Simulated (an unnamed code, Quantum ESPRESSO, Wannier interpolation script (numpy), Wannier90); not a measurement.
# Turning the moments of free-standing square Co monolayer, spacing 2.65 A, part 2 of 2

Aim: see how the Hall vector of free-standing square Co monolayer, spacing 2.65 A follows the direction of the moments.

unnamed code; PBE, plane waves, spinors with spin–orbit coupling; Wannier interpolation.

So far. Step 4 (Berry-phase sums): On the meshes from coarse to fine the spin Hall component z:xy at 300 K reads 0.129, 0.124 and 0.126 (hbar/e) e²/h. The last step changes it by about 2 %, so at the Fermi energy the sum has settled for this model. Step 5 (Self-consistent run, the unnamed code): The run ends ferromagnetic, in the typed pattern.

**6. Wannier functions**

Level of this step: PBE plane-wave DFT on spinors with spin-orbit coupling, norm-conserving fully relativistic potentials; Wannier functions (unnamed code).

The Wannier step is made anew for this run.

Trial orbitals: Co 4s, Co 4p and Co 3d (18 spinor functions). The windows are counted from the Fermi energy of the run before: outer to 38.0 eV above it, frozen to 3.0 eV.

The input, input.yaml:

```yaml
crystal:
  lattice:
    - [2.65, 0.0, 0.0]
    - [0.0, 2.65, 0.0]
    - [0.0, 0.0, 14.0]
  atoms:
    - { symbol: Co, position: [0.0, 0.0, 0.5], spin: 2.0, spin_axis: [1.0, 0.0, 0.0] }
kpoints:
  mp_grid: { grid: [8, 8, 1] }
scf:
  occupations: { method: fermi_dirac, width: 0.05 }
  n_extra_bands: 11
  max_iter: 120
  lower_state_search: "off"
hamiltonian:
  xc: pbe
  pseudopotentials: { kind: nc_fr }
magnetization:
  noncollinear: true
  spin_orbit: true
basis:
  ecutwfc: 1040.0
checkpoint:
  read: ck
  post_process_only: true
output:
  wannier:
    kmesh: [5, 5, 1]
    projections:
      - { species: Co, l: s, shell: 4 }
      - { species: Co, l: p, shell: 4 }
      - { species: Co, l: d, shell: 3 }
    seedname: w
    disentanglement: { window: [-6.61, 36.2], frozen_window: [-6.61, 1.2] }
```

The run is started by

```sh
$ dft run input.yaml --threads 4 --pin off --max-ram 9216MiB --backend cpu --events-out ev --progress --plain --runs-dir out
```

Numbers of over 12 decimals in the logs are rounded to 6 here.

The log of the run:

```text
[...]
Co: the file doesn't list 4p, so it is added from the neutral free atom
[...]
Crystal: 1 atoms, lattice volume = 98.315 Å³
Basis set: ecut = 1040 eV, 7417 PW (Γ)
Bands: 28, of which v1, the nominal top of the filled ones, is band 17 counted from 1 (16 counted from 0)
Symmetry: 4 space group operations + 4 with time reversal
[...]
k-points: 25 of 64
[...]
--- Band table (eV; the first three rows and the last of 25) ---
  k-point 0: bands = [... 13 lower, -3.5626, -3.4770, -3.3086, -2.1254, -1.5174, -1.5107, -0.9090, -0.7874, ... 7 higher]
  k-point 1: bands = [... 13 lower, -3.6125, -3.5216, -3.2024, -2.0559, -1.9091, -1.5025, -0.7413, -0.4453, ... 7 higher]
  k-point 2: bands = [... 13 lower, -3.7769, -3.5216, -2.8519, -2.4387, -1.8097, -1.4681, -0.9950, 0.7375, ... 7 higher]
  k-point 24: bands = [... 13 lower, -2.5326, -2.4713, -2.4437, -1.1970, -0.6311, 3.8800, 3.8827, 4.0235, ... 7 higher]
[key lines of the parts left out:]
Magnetization: |M| = 2.1524 μB,  M = (+2.1524, -0.0000, +0.0000) μB
Free energy (F): -4161.327196 eV
Fermi energy:    -1.801651 eV
```

Elapsed: 100 s, on 4 threads of AMD EPYC 9B14 (Zen 4), shared host; peak memory 3.2 GiB; 6.4 min of CPU time.

The run warns that some states missed the solver's threshold; the test on the path below shows whether that reached the model.

The run wrote the overlaps, projections and energies for the next step.

**7. Berry-phase sums**

The script again builds its own model from the overlaps and sums it.

The input, berry.in:

```
seed = w
model = projections
fermi_energy = -1.80165
temperature = 300
threads = 4
electrons = 9
moments = 2.083 0.000 0.000
meshes = 60 60 1  130 130 1  200 200 1
reduce_mesh = true
outer_window = -6.61 36.17
frozen_window = -6.61 1.20
subspace_iterations = 15
spread_steps = 150
start = atomic
l_leaves_out = 2  # p shells of the metals
broadening = 0.1
plane = -0.5 -0.5 -0.0  1 0 0  0 1 0
plane_points = 61
node_window = 0.2
node_mesh = 14
tight_binding_limit = true
bands_file = bands.tsv
path = 0 0 0  0 0.5 0  0.5 0.5 0  0 0 0
check_window = 1.5
```

The run is started by

```sh
$ python berry.py berry.in
```

The log of the run:

```text
Wannier interpolation of Berry-phase quantities

 bands 124, functions 18, k-points 25 (5 5 1), neighbours 6
 states in the outer window: 102 to 115; frozen: 10 to 14
 subspace: Omega_I = 13.0354 A^2 after 15 iterations; least singular value of the projections 1.37e-01; spread descent 42 steps; share on the trial orbitals 0.9615
 total spread 20.8745 A^2
   n      centre (A)                     spread (A^2)
   1    0.0000    0.0000    7.0002     1.7586
   2    0.0000    0.0000    7.0001     1.7586
   3    0.0000    0.0000    6.9998     2.5678
   4    0.0000    0.0000    6.9999     2.5678
   5    0.0000    0.0000    7.0000     1.8146
   6    0.0000    0.0000    7.0000     1.8146
[...]
sums are averaged over 8 operations of the point group (4 with time reversal)
 Fermi level of the model for 9 electrons at 300 K: -1.7553 eV (+46 meV from the typed one)

 bands on the path within 1.5 eV of the Fermi level: miss against the run's own, r.m.s. 22.5 meV, largest 174 meV (533 levels)
 model ready after 2 s

 anomalous Hall conductivity at the Fermi level (S/cm)
   mesh            T = 0: yz          zx          xy    |  T: yz          zx          xy       seconds   points summed
   60   60    1         -2.4         0.0         0.0  |        -2.0         0.0         0.0       0.4      3600
  130  130    1         -2.5         0.0         0.0  |        -2.0         0.0         0.0       0.6      4900
  200  200    1         -2.4         0.0         0.0  |        -2.0         0.0         0.0       1.2     11025
 mesh 60 60 1: spin Hall z:xy x:yz y:zx     316.7       1.6      -3.0; orbital     506.2    -168.5     -38.2; Nernst   0.001   0.000   0.000
 mesh 130 130 1: spin Hall z:xy x:yz y:zx     318.9       1.5      -3.3; orbital     506.3    -168.4     -38.8; Nernst   0.002   0.000   0.000
 mesh 200 200 1: spin Hall z:xy x:yz y:zx     322.7       1.5      -3.3; orbital     506.0    -168.4     -38.8; Nernst   0.002   0.000   0.000
 without the off-diagonal position elements, mesh 130 130 1, at T:         0.0         0.0         0.0
 largest part removed by the averaging on the shifted mesh 60 60 1 (noise of model and mesh): ahc 0, shc 4, ohc 0

 at the Fermi level, T = 300 K: states below 9.000, density of states 2.396 /eV a cell
 anomalous Nernst conductivity yz zx xy (A/(m K)):     0.002     0.000     0.000
 plasma energies xx yy zz (eV):    3.598    3.549    0.000
 spin moment of the model (muB):    2.115    0.000    0.000
 orbital moment about the atoms (muB):   0.3000   0.0000   0.0000
 spin Hall conductivity ((hbar/e) S/cm); rows current, columns field
   x         0.0        0.0        0.0
             0.0        0.0        1.5
             0.0        3.7        0.0
   y         0.0        0.0        0.2
             0.0        0.0        0.0
            -3.3        0.0        0.0
   z         0.0      322.7        0.0
          -265.4        0.0        0.0
             0.0        0.0        0.0
 orbital (atom-centred) Hall conductivity ((hbar/e) S/cm); rows current, columns field
   x         0.0        0.0        0.0
             0.0        0.0     -168.4
             0.0       31.4        0.0
   y         0.0        0.0      169.3
             0.0        0.0        0.0
           -38.8        0.0        0.0
   z         0.0      506.0        0.0
          -606.5        0.0        0.0
             0.0        0.0        0.0
[...]
curvature map on 61 x 61 points: largest |Omega| x y z (A^2)        0.5        1.2        0.0

 touching points of neighbouring bands within 0.2 eV: 1 found (0 s; the search isn't exhaustive)
    k (fractional)              lower band  E-EF (eV)  Chern number
  -0.4083   0.1136   0.0000        9       0.144 line or unresolved

 done after 6 s
```

The job ended after 5.9 s (4 threads; peak memory 0.22 GiB).

Counting electrons on the dense mesh moves the Fermi energy by +46 meV from the typed one; the mesh and smearing of the self-consistent run and the miss of the model all enter. All sums of the script use the moved value.

The model follows the run's bands within 1.5 eV of the Fermi energy to 23 meV r.m.s. and 174 meV at worst, inside the 50 and 400 meV that were set as limits.

The magnetic point group allows no Hall current in the plane, so the Hall and Nernst sums vanish at every filling.

**8. Side by side**

```tsv
run	Hall conductance, xy (e²/h)	miss along the path near the Fermi energy, r.m.s. (eV)	core-minutes
spin along (0.00, 0.00, 1.00)	0.294	0.0228	6.8
spin along (1.00, 0.00, 0.00)	0	0.0225	8.1
```

**9. Summary of results**

- Hall conductance, xy, spin along (0.00, 0.00, 1.00): 0.294 e²/h
- Hall conductance, xy, spin along (1.00, 0.00, 0.00): 0 e²/h

**Reading.** The sheet's Hall conductance is 0.294 e²/h with the spin along the normal and 0 e²/h with it in the plane, where the symmetry of this direction forbids it at every filling. Some of the Wannier steps also ran the program's own minimisation, which adds to their cost and isn't used in the sums. The free energy is lowest for spin along (1.00, 0.00, 0.00), by 1.1 meV a cell; on these meshes that difference is a rough guide at best. Only the intrinsic part is computed; wherever there are carriers, scattering adds side-jump and skew parts of either sign. The typed magnetic state was kept; it was not shown to be the lowest, and a real sample may order otherwise. The atoms were not relaxed.

[Logs and program files are shortened in this print: banners, set-up blocks, solver, clock and traceback lines can be left out without a mark of their own.]

[Logs are printed without paths, hosts, clocks, repeated set-up lines and the standing remarks that a program may print on its own settings, such as how far it seeks lower states.]

[Hosts, paths, dates, database ids (printed as entryN), source tags and the programs' standing remarks are cut or masked in the printed files.]

[Where a cell is said to come from a database of computed structures, the database is the Materials Project.]

[Lattice constants of own cells that a recipe calls measured were typed without a cited source.]

[This study's Quantum ESPRESSO runs used version 7.5.]
